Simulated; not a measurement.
# Photoemission of amorphous ZnInGaO4

Wanted: XPS lines and valence band of amorphous ZnInGaO4, from a random start taken through short hot and cool dynamics. Spin–orbit coupling is left out of the bands throughout.

Main program and level: unnamed code; DFT, PBE, plane-wave PAW, scalar-relativistic; PAW set soft_1.

Report form: the programs' logs are mostly left out.

### Step 1. Set-up

The cell holds 28 atoms: 4 In, 4 Ga, 4 Zn and 16 O. Its edges and angles: a = 7.111 Å, b = 7.111 Å, c = 7.111 Å, α = 90.0°, β = 90.0°, γ = 90.0°. How the cell was made: glass; density 5.8 g/cm³; hottest run set to 3000 K; random start, relaxed, three short dynamics runs, relaxed.

### Step 2. Relaxation

Random starting positions are first pushed apart, with loose settings.

File input.yaml:

```yaml
crystal:
  lattice:
    - [7.1105308875, 0.0, 0.0]
    - [0.0, 7.1105308875, 0.0]
    - [0.0, 0.0, 7.1105308875]
  atoms:
    - { symbol: In, position: [0.3269722766, 0.9872768433, 0.3187108385] }
    - { symbol: In, position: [0.7885489358, 0.8698965117, 0.3910848065] }
    - { symbol: In, position: [0.4378818731, 0.3727489031, 0.1069535965] }
    - { symbol: In, position: [0.1847315568, 0.1938645489, 0.8138276702] }
    - { symbol: Ga, position: [0.4229841881, 0.2559205052, 0.5909028518] }
    - { symbol: Ga, position: [0.6042722961, 0.6468580271, 0.9113563804] }
    - { symbol: Ga, position: [0.150206112, 0.3713871284, 0.2846206375] }
    - { symbol: Ga, position: [0.3933107101, 0.6167279444, 0.4522665288] }
[... 16 atom lines left out ...]
    - { symbol: O, position: [0.8868316708, 0.7298885924, 0.0863530186] }
    - { symbol: O, position: [0.4333544455, 0.8037036343, 0.9446389754] }
    - { symbol: O, position: [0.736486787, 0.9021500437, 0.0801085376] }
    - { symbol: O, position: [0.0624772913, 0.7834273764, 0.7956346678] }
kpoints:
  mp_grid: { grid: [1, 1, 1] }
scf:
  occupations: { method: fermi_dirac, width: 0.1 }
  n_extra_bands: 20
hamiltonian:
  xc: pbe
  pseudopotentials: { kind: paw, paw: { folder: soft_1 } }
output:
  forces: true
basis:
  ecutwfc: 320
relax:
  f_tol: 0.2
  max_steps: 25
```

The run is started by

```
$ dft run input.yaml --threads 8 --pin off --max-ram 23552MiB --backend cpu --events-out ev --progress --plain --runs-dir out
```

Elapsed: 21 s, on 8 threads of Arm Neoverse V2, shared host; peak memory 0.53 GiB.

The run stopped without converging, so none of its numbers is a property of the system.

The program's message: “Error: geometry relaxation did not converge after 25 steps: max|allowed force component| = 2.05e0 eV/Å (threshold 2.0e-1). Raise `relax.max_steps` over both its present limit and 25, loosen `relax.f_t …”

### Step 3. Dynamics at 3000 K

A short run with the thermostat set to 3000 K, starting from rest and too brief to equilibrate, lets the random network rearrange; the cutoff and mesh are cut down, since only a plausible structure is wanted. It starts from the last accepted geometry of the run before, which hadn't met its force target.

File input.yaml:

```yaml
crystal:
  lattice:
    - [7.1105308875, 0.0, 0.0]
    - [0.0, 7.1105308875, 0.0]
    - [0.0, 0.0, 7.1105308875]
  atoms:
    - { symbol: In, position: [0.12324818, 1.04126473, 0.26096364] }
    - { symbol: In, position: [0.73426768, 0.86578922, 0.4093278] }
    - { symbol: In, position: [0.57779216, 0.25473386, 0.14009882] }
    - { symbol: In, position: [0.19299979, 0.21910291, 0.79592805] }
    - { symbol: Ga, position: [0.44049721, 0.21205477, 0.53858679] }
    - { symbol: Ga, position: [0.57495988, 0.57443053, 0.81094634] }
    - { symbol: Ga, position: [0.05192538, 0.56775704, 0.20427518] }
    - { symbol: Ga, position: [0.40871927, 0.65793329, 0.32243176] }
[... 16 atom lines left out ...]
    - { symbol: O, position: [0.92665416, 0.70688379, 0.00837729] }
    - { symbol: O, position: [0.49746061, 0.71393192, 1.0185262] }
    - { symbol: O, position: [0.84749692, 0.88335444, 0.091784] }
    - { symbol: O, position: [0.24580542, 0.7615399, 0.68314646] }
kpoints:
  mp_grid: { grid: [1, 1, 1] }
scf:
  occupations: { method: fermi_dirac, width: 0.1 }
  n_extra_bands: 20
hamiltonian:
  xc: pbe
  pseudopotentials: { kind: paw, paw: { folder: soft_1 } }
output:
  forces: true
basis:
  ecutwfc: 320
md:
  timestep: 1.5
  n_steps: 495
  ensemble: nvt_langevin
  temperature: 3000
  seed: 0
```

It took 6 min on 8 threads; peak memory 0.54 GiB.

The trajectory, sampled:

| time (fs) | T (K) | potential (meV/atom) |
| --- | --- | --- |
| 0.0 | 0 | 0.0 |
| 49.5 | 1276 | 25.4 |
| 99.0 | 2584 | 99.1 |
| 148.5 | 3261 | 80.1 |
| 198.0 | 2767 | 71.3 |
| 247.5 | 3741 | 153.5 |
| 297.0 | 3195 | 165.1 |
| 346.5 | 3964 | 224.4 |
| 396.0 | 2981 | 215.5 |
| 445.5 | 3924 | 88.0 |
| 495.0 | 3428 | 83.7 |
| 544.5 | 3895 | 79.2 |
| 594.0 | 2860 | 113.0 |
| 643.5 | 3035 | 49.7 |
| 693.0 | 3220 | 94.9 |
| 742.5 | 2999 | 95.5 |

Mean square displacement at the end: In 1.5 Å², Ga 1.4 Å², Zn 1.8 Å², O 5.4 Å².

Positions (Å) and forces (eV/Å) at 742.5 fs:

```xyz
28
Lattice="7.111 0.000 0.000 0.000 7.111 0.000 0.000 0.000 7.111" Properties=species:S:1:pos:R:3:forces:R:3 pbc="T T T"
In    1.524    6.802    1.334   -3.992    1.276   -0.173
In    4.904    6.447    1.462    3.330   -4.913    2.834
In    2.897    2.461    1.040    1.653    2.067   -2.367
In    0.847    2.166    5.396    0.323    2.152   -0.345
Ga    4.045    1.114    3.484    2.008    1.195    1.085
Ga    4.566    4.145    5.115   -1.996   -1.592    0.748
Ga   -0.623    4.240   -0.029   -1.595   -0.399    1.415
Ga    2.792    4.526    2.993   -0.152    1.582    1.242
Zn    6.659    2.430    2.203   -0.020    1.799   -0.202
Zn    2.916    6.701   -1.478    1.804    1.094    0.253
Zn    7.560    5.998    5.103   -2.819   -2.275   -0.361
Zn    5.718    8.117    6.167   -0.925   -0.491    0.476
O     8.449    4.396    4.156    0.427   -0.321   -0.221
O     2.501    8.259    2.542   -1.597   -1.469   -1.053
O     9.712    5.189    1.318    0.643   -0.303   -0.197
O     6.455    0.901    3.162   -2.232   -0.511    0.185
O     1.325    0.326   -2.149    1.782    0.416   -0.245
O     6.168    4.875    5.357    2.042    3.133    0.064
O     5.823    2.754    5.598    2.025   -2.671    0.147
O     3.432    1.845    4.977    0.769   -1.610    1.467
O     4.466    4.086    7.281    0.150    0.003   -1.672
O     4.279    0.627    0.273   -3.934    3.047   -2.325
O     4.050    3.311    2.782    1.336   -1.903    0.236
O     7.734    2.332    0.553    1.650    0.574   -0.907
O     9.424    3.755   -1.899   -1.184    1.245    0.518
O     6.764    4.722    8.864   -0.393   -0.796   -0.006
O     6.639    6.754    0.133    1.343   -0.188   -0.092
O     3.880    5.771    4.191   -0.447   -0.142   -0.504
```

From the last frames. The pair distribution g(r) by r; read off at these points:

| r (Å) | O–O | O–In | O–Ga | In–In | In–Ga |
| --- | --- | --- | --- | --- | --- |
| 0.03 | 0 | 0 | 0 | 0 | 0 |
| 0.22 | 0 | 0 | 0 | 0 | 0 |
| 0.40 | 0 | 0 | 0 | 0 | 0 |
| 0.59 | 0 | 0 | 0 | 0 | 0 |
| 0.84 | 0 | 0 | 0 | 0 | 0 |
| 1.03 | 0 | 0 | 0 | 0 | 0 |
| 1.21 | 0 | 0 | 0 | 0 | 0 |
| 1.40 | 0 | 0 | 0 | 0 | 0 |
| 1.59 | 0.357 | 0 | 0 | 0 | 0 |
| 1.77 | 0 | 0 | 4.86 | 0 | 0 |
| 2.02 | 0 | 0.439 | 2.86 | 0 | 0 |
| 2.21 | 0.460 | 1.66 | 1.84 | 0 | 0 |
| 2.40 | 0.157 | 2.82 | 0.783 | 0 | 0 |
| 2.58 | 1.62 | 1.48 | 2.16 | 0 | 0 |
| 2.71 | 2.70 | 1.23 | 0.123 | 0 | 0 |
| 2.77 | 0.879 | 1.29 | 0 | 0 | 1.41 |
| 2.96 | 2.11 | 0.308 | 0 | 0 | 0 |
| 3.20 | 1.62 | 1.40 | 0.787 | 1.40 | 1.75 |
| 3.27 | 1.77 | 0.589 | 1.26 | 1.35 | 0.337 |
| 3.39 | 0.976 | 0.391 | 1.17 | 1.87 | 0 |
| 3.45 | 1.66 | 0.603 | 0.452 | 4.82 | 0 |
| 3.58 | 0.947 | 0.351 | 0.351 | 1.12 | 1.12 |
| 3.64 | 1.73 | 0.813 | 0.881 | 0 | 1.36 |
| 3.76 | 1.24 | 0.507 | 0.380 | 3.04 | 0 |
| 3.95 | 0.748 | 0.633 | 1.27 | 0 | 1.61 |
| 4.14 | 0.839 | 0.367 | 1.99 | 0 | 1.47 |
| 4.39 | 0.910 | 1.49 | 1.07 | 1.49 | 0.560 |
| 4.57 | 0.666 | 1.76 | 0.429 | 0.344 | 0.172 |
| 4.76 | 0.971 | 1.43 | 1.11 | 1.27 | 0 |
| 4.95 | 1.05 | 1.69 | 1.51 | 0 | 0 |

Beyond half the shortest lattice vector, 3.6 Å, g(r) counts periodic images.

Numbers from this step:

* free energy: -59859.9979 eV
* energy at zero smearing: -59859.9968 eV
* smearing term TS: 0.002054 eV
* Fermi energy: 8.648 eV
* gap by band count: 1.498 eV
* symmetry operations: 1

### Step 4. Dynamics at 1650 K

A short run with the thermostat set to 1650 K, starting from rest and too brief to equilibrate, lets it settle further; the cutoff and mesh are cut down, since only a plausible structure is wanted.

File input.yaml:

```yaml
crystal:
  lattice:
    - [7.1105308875, 0.0, 0.0]
    - [0.0, 7.1105308875, 0.0]
    - [0.0, 0.0, 7.1105308875]
  atoms:
    - { symbol: In, position: [0.2142703473, 0.9566539516, 0.1876034895] }
    - { symbol: In, position: [0.6896512969, 0.9066906862, 0.2055425258] }
    - { symbol: In, position: [0.4073747672, 0.3461239034, 0.1462438016] }
    - { symbol: In, position: [0.1190666585, 0.3046020206, 0.7589214801] }
    - { symbol: Ga, position: [0.5688881006, 0.1566017159, 0.4899774558] }
    - { symbol: Ga, position: [0.6421561061, 0.5829789792, 0.7193405816] }
    - { symbol: Ga, position: [-0.0876709965, 0.5962928765, -0.0041158732] }
    - { symbol: Ga, position: [0.3926243948, 0.636570912, 0.4208895436] }
[... 16 atom lines left out ...]
    - { symbol: O, position: [1.3253241275, 0.5280427613, -0.2670352906] }
    - { symbol: O, position: [0.951320461, 0.6640677888, 1.2466114041] }
    - { symbol: O, position: [0.933627489, 0.9498498255, 0.0186569135] }
    - { symbol: O, position: [0.5457025073, 0.8115469283, 0.5894446975] }
kpoints:
  mp_grid: { grid: [1, 1, 1] }
scf:
  occupations: { method: fermi_dirac, width: 0.1 }
  n_extra_bands: 20
hamiltonian:
  xc: pbe
  pseudopotentials: { kind: paw, paw: { folder: soft_1 } }
output:
  forces: true
basis:
  ecutwfc: 320
md:
  timestep: 1.5
  n_steps: 396
  ensemble: nvt_langevin
  temperature: 1650
  seed: 0
```

Run time: 3.9 min. Hardware: 8 threads; peak memory 0.53 GiB.

Rows from the run:

| time (fs) | T (K) | potential (meV/atom) |
| --- | --- | --- |
| 0.0 | 0 | 0.0 |
| 39.0 | 1684 | -166.3 |
| 79.5 | 1776 | -163.6 |
| 118.5 | 1868 | -153.3 |
| 159.0 | 1964 | -196.8 |
| 198.0 | 1932 | -179.1 |
| 237.0 | 1980 | -151.1 |
| 277.5 | 2109 | -189.8 |
| 316.5 | 1629 | -135.9 |
| 357.0 | 1935 | -226.5 |
| 396.0 | 1931 | -230.0 |
| 435.0 | 1961 | -221.4 |
| 475.5 | 2204 | -248.8 |
| 514.5 | 2076 | -232.8 |
| 555.0 | 1567 | -160.8 |
| 594.0 | 1747 | -176.3 |

Mean square displacement at the end: In 1.2 Å², Ga 0.55 Å², Zn 0.80 Å², O 0.88 Å².

Positions (Å) and forces (eV/Å) at 594.0 fs:

```xyz
28
Lattice="7.111 0.000 0.000 0.000 7.111 0.000 0.000 0.000 7.111" Properties=species:S:1:pos:R:3:forces:R:3 pbc="T T T"
In    1.374    7.792    0.514   -0.178    2.617    0.401
In    5.425    6.354    1.957    1.782   -1.364    0.952
In    3.268    4.510    0.464   -1.280   -1.156    0.020
In    1.618    2.638    4.770    0.065   -0.640    0.125
Ga    3.816    1.991    2.832   -1.440   -0.228   -0.290
Ga    5.033    3.990    4.883   -0.276    0.304   -1.552
Ga   -0.280    4.045   -0.030    1.842   -1.198   -0.851
Ga    2.904    5.691    3.122   -4.356   -4.772   -0.731
Zn    6.604    2.662    2.946    1.313    0.195    0.640
Zn    3.012    7.405   -1.664    3.923   -0.057    0.465
Zn    7.460    5.954    5.113   -3.336   -1.337   -0.583
Zn    5.508    8.383    7.185   -2.740    1.999   -1.415
O     8.805    4.773    4.341    0.253    0.200    0.210
O     1.811    9.411    2.467    0.766   -1.339    1.677
O     9.303    6.192    1.329    0.474   -2.986    0.863
O     5.532    1.436    2.001   -0.877   -0.271    0.667
O     1.251    0.342   -1.960    0.450    3.455   -0.120
O     5.815    5.508    3.999    0.875    0.022    0.348
O     6.593    2.825    4.939    0.510    0.470   -0.288
O     4.149    2.295    4.731   -2.023    0.088   -0.872
O     5.192    4.671    6.605   -0.902   -0.221    0.523
O     3.479    1.206    0.158    0.632   -0.309   -0.892
O     3.750    4.091    2.592    0.681    0.123   -1.248
O     8.358    2.872   -0.091    0.637    1.103   -1.703
O    10.307    5.153   -1.734   -0.203   -0.010   -0.154
O     6.604    3.968    8.771   -0.511    1.979    1.557
O     6.550    6.961   -0.124    1.627   -2.072    1.066
O     3.830    7.033    3.245    2.291    5.405    1.187
```

The pair distribution g(r) has structure finer than the step of the table below, so its rows give means over 0.2 Å, whole bins alone (the curve runs from 0.0311 to 4.95 Å). Peaks (Å: height): O–O 2.83: 2.97, 3.08: 2.37, 3.39: 2.07, 4.20: 1.32; O–In 2.15: 5.26, 2.27: 5.92, 2.46: 2.38, 3.33: 2.27; O–Ga 1.65: 2.97, 1.96: 7.25, 3.64: 2.03, 4.08: 2.00; In–In 3.27: 2.69, 3.52: 2.91, 3.76: 6.59, 4.70: 2.60; In–Ga 2.96: 4.11, 3.27: 7.07, 3.58: 4.21, 4.76: 2.70.

From the last frames. The pair distribution g(r) by r; means over each step:

| r (Å) | O–O | O–In | O–Ga | In–In | In–Ga |
| --- | --- | --- | --- | --- | --- |
| 1.4 | 0 | 0 | 0 | 0 | 0 |
| 1.6 | 0 | 0 | 1.00 | 0 | 0 |
| 1.8 | 0.123 | 0.00417 | 3.83 | 0 | 0 |
| 2.0 | 0.180 | 1.29 | 4.53 | 0 | 0 |
| 2.2 | 0.0180 | 4.45 | 0.895 | 0 | 0 |
| 2.4 | 0.402 | 2.21 | 0.652 | 0 | 0 |
| 2.6 | 1.15 | 1.21 | 0.516 | 0 | 0 |
| 2.8 | 2.04 | 0.356 | 0.177 | 0 | 0.795 |
| 3.0 | 1.88 | 0.490 | 0.498 | 0 | 2.30 |
| 3.2 | 1.42 | 0.398 | 0.307 | 1.19 | 1.88 |
| 3.4 | 1.51 | 1.05 | 0.447 | 1.32 | 1.67 |
| 3.6 | 0.852 | 0.668 | 1.30 | 1.50 | 3.82 |
| 3.8 | 0.486 | 0.787 | 0.900 | 2.98 | 2.00 |
| 4.0 | 0.642 | 0.680 | 1.59 | 0 | 0.585 |
| 4.2 | 1.10 | 0.865 | 1.27 | 0.904 | 0.451 |
| 4.4 | 0.987 | 1.15 | 0.991 | 0.517 | 0 |
| 4.6 | 0.820 | 1.09 | 0.549 | 0.883 | 0.864 |
| 4.8 | 0.907 | 1.22 | 1.05 | 0.529 | 1.38 |

Beyond half the shortest lattice vector, 3.6 Å, g(r) counts periodic images.

Numbers from this step:

```yaml
free_energy: -59864.9346 eV
energy_at_zero_smearing: -59864.8544 eV
smearing_term_ts: 0.1605 eV
fermi_energy: 7.597 eV
gap_by_band_count: 0.4618 eV
```

### Step 5. Dynamics at 300 K

A short run with the thermostat set to 300 K, starting from rest and too brief to equilibrate, lets it settle further; the cutoff and mesh are cut down, since only a plausible structure is wanted.

File input.yaml:

```yaml
crystal:
  lattice:
    - [7.1105308875, 0.0, 0.0]
    - [0.0, 7.1105308875, 0.0]
    - [0.0, 0.0, 7.1105308875]
  atoms:
    - { symbol: In, position: [0.1932770779, 1.0958840275, 0.07223215] }
    - { symbol: In, position: [0.7630113274, 0.8936227455, 0.2752757779] }
    - { symbol: In, position: [0.4595304388, 0.6342663188, 0.0653153936] }
    - { symbol: In, position: [0.2275141318, 0.3709678569, 0.6709030555] }
    - { symbol: Ga, position: [0.5366604087, 0.2799735199, 0.3982212118] }
    - { symbol: Ga, position: [0.7078481603, 0.5611269581, 0.6866587181] }
    - { symbol: Ga, position: [-0.0394101461, 0.5689111298, -0.0042661151] }
    - { symbol: Ga, position: [0.4083823011, 0.8004223768, 0.4390840245] }
[... 16 atom lines left out ...]
    - { symbol: O, position: [1.4495723389, 0.7247362483, -0.2439148646] }
    - { symbol: O, position: [0.9287995975, 0.5579988687, 1.233469804] }
    - { symbol: O, position: [0.9212307207, 0.9790034036, -0.017389947] }
    - { symbol: O, position: [0.5385744254, 0.9891288019, 0.4563232104] }
kpoints:
  mp_grid: { grid: [1, 1, 1] }
scf:
  occupations: { method: fermi_dirac, width: 0.1 }
  n_extra_bands: 20
hamiltonian:
  xc: pbe
  pseudopotentials: { kind: paw, paw: { folder: soft_1 } }
output:
  forces: true
basis:
  ecutwfc: 320
md:
  timestep: 1.5
  n_steps: 264
  ensemble: nvt_langevin
  temperature: 300
  seed: 0
```

It took 2.2 min on 8 threads; peak memory 0.53 GiB.

The trajectory, sampled:

| time (fs) | T (K) | potential (meV/atom) |
| --- | --- | --- |
| 0.0 | 0 | 0.0 |
| 27.0 | 885 | -142.5 |
| 52.5 | 921 | -184.4 |
| 79.5 | 805 | -208.3 |
| 105.0 | 743 | -227.3 |
| 132.0 | 546 | -223.1 |
| 159.0 | 492 | -219.2 |
| 184.5 | 550 | -239.5 |
| 211.5 | 339 | -221.4 |
| 237.0 | 381 | -234.0 |
| 264.0 | 389 | -237.6 |
| 291.0 | 404 | -245.6 |
| 316.5 | 472 | -252.7 |
| 343.5 | 382 | -254.9 |
| 369.0 | 365 | -255.7 |
| 396.0 | 307 | -259.3 |

Mean square displacement at the end: In 0.13 Å², Ga 0.18 Å², Zn 0.26 Å², O 0.21 Å².

Positions (Å) and forces (eV/Å) at 396.0 fs:

```xyz
28
Lattice="7.111 0.000 0.000 0.000 7.111 0.000 0.000 0.000 7.111" Properties=species:S:1:pos:R:3:forces:R:3 pbc="T T T"
In    1.651    7.945    0.493   -0.399    0.186    0.815
In    5.714    6.518    2.256   -0.374    0.886    0.231
In    3.305    4.228    0.211   -0.143   -0.425   -0.301
In    1.642    2.668    4.884   -0.588    0.126   -0.697
Ga    3.666    2.159    2.608   -0.212   -0.540    0.605
Ga    5.017    4.093    4.583    1.155   -0.367    1.179
Ga    0.032    4.709    0.068   -0.095    0.125   -1.664
Ga    2.645    5.661    2.726   -0.312   -0.064   -0.324
Zn    6.854    2.981    2.467    0.880    0.311    0.440
Zn    3.529    7.388   -1.982    0.570    0.511    0.353
Zn    7.202    6.634    5.279   -0.377   -0.217   -0.147
Zn    5.485    8.884    7.112   -0.214   -0.103   -0.202
O     9.089    4.922    4.380    0.768    0.916    1.269
O     1.717    9.101    2.351    0.341    0.145    0.376
O     9.090    5.837    0.949    0.740    0.007    0.310
O     5.485    1.728    2.006   -0.739   -0.708    0.075
O     1.582    0.580   -1.651   -0.224    0.604   -0.542
O     5.777    5.931    4.347   -0.444   -0.474   -0.320
O     6.773    3.144    4.403   -0.660    0.121   -0.291
O     3.786    2.488    4.592    0.249    0.490   -1.537
O     5.370    3.941    6.643   -0.390   -0.108   -0.864
O     3.562    1.432   -0.147    0.573   -0.046    0.323
O     3.856    4.238    2.359    0.280   -0.436   -0.274
O     8.391    3.329   -0.226    0.697   -0.010    0.059
O    10.378    5.314   -1.848   -0.929   -1.154   -0.953
O     6.766    4.808    8.861   -0.342   -0.399    2.674
O     6.628    7.011    0.154   -0.019    0.432    0.120
O     3.658    7.168    3.129    0.207    0.191   -0.710
```

The pair distribution g(r) has structure finer than the step of the table below, so its rows give means over 0.2 Å, whole bins alone (the curve runs from 0.0311 to 4.95 Å). Peaks (Å: height): O–O 2.71: 1.84, 2.83: 3.75, 3.02: 3.35, 3.58: 1.58; O–In 2.21: 9.76, 2.33: 6.43, 3.76: 2.09, 4.45: 2.00; O–Ga 1.96: 9.12, 3.39: 1.41, 3.89: 1.66, 4.32: 1.59; In–In 3.27: 5.39, 3.76: 6.59, 3.89: 3.80, 4.08: 3.46; In–Ga 2.96: 3.29, 3.20: 7.70, 3.45: 7.23, 3.64: 2.17.

From the last frames. Pair distribution g(r) against r; means over each step:

| r (Å) | O–O | O–In | O–Ga | In–In | In–Ga |
| --- | --- | --- | --- | --- | --- |
| 1.2 | 0 | 0 | 0 | 0 | 0 |
| 1.4 | 0.160 | 0 | 0 | 0 | 0 |
| 1.6 | 0.317 | 0 | 0.157 | 0 | 0 |
| 1.8 | 0 | 0 | 2.35 | 0 | 0 |
| 2.0 | 0 | 1.09 | 6.09 | 0 | 0 |
| 2.2 | 0 | 5.96 | 1.21 | 0 | 0 |
| 2.4 | 0 | 2.04 | 0.852 | 0 | 0 |
| 2.6 | 0.756 | 0.650 | 0.565 | 0 | 0 |
| 2.8 | 2.31 | 0.303 | 0.198 | 0 | 0.0568 |
| 3.0 | 2.91 | 0.446 | 0.199 | 0 | 1.70 |
| 3.2 | 1.70 | 0.563 | 0.565 | 1.73 | 4.95 |
| 3.4 | 0.862 | 0.474 | 0.663 | 1.56 | 3.19 |
| 3.6 | 0.871 | 0.171 | 0.984 | 0 | 1.26 |
| 3.8 | 0.612 | 1.21 | 1.01 | 3.21 | 1.27 |
| 4.0 | 0.348 | 1.01 | 0.962 | 1.24 | 0.969 |
| 4.2 | 0.984 | 0.982 | 1.17 | 0.324 | 0.811 |
| 4.4 | 0.750 | 1.33 | 1.18 | 0 | 0.0715 |
| 4.6 | 0.689 | 0.915 | 0.951 | 0.849 | 0.219 |
| 4.8 | 1.13 | 1.13 | 1.04 | 0.773 | 1.20 |

Beyond half the shortest lattice vector, 3.6 Å, g(r) counts periodic images.

Numbers from this step:

| Property | Result |
| --- | --- |
| free energy | -59872.1962 eV |
| energy at zero smearing | -59872.1960 eV |
| Fermi energy | 8.384 eV |
| gap by band count | 1.910 eV |

(Continued in part 2 of 3.)

[Logs are printed without paths, hosts, clocks, repeated set-up lines and the standing remarks that a program may print on its own settings, such as how far it seeks lower states.]

[Hosts, paths, dates, database ids (printed as entryN), source tags and the programs' standing remarks are cut or masked in the printed files.]

[Maps of the electrostatic potential energy from the program leave out the sawtooth potential of an applied field or a dipole correction, so their vacuum need not be flat; work functions include it.]
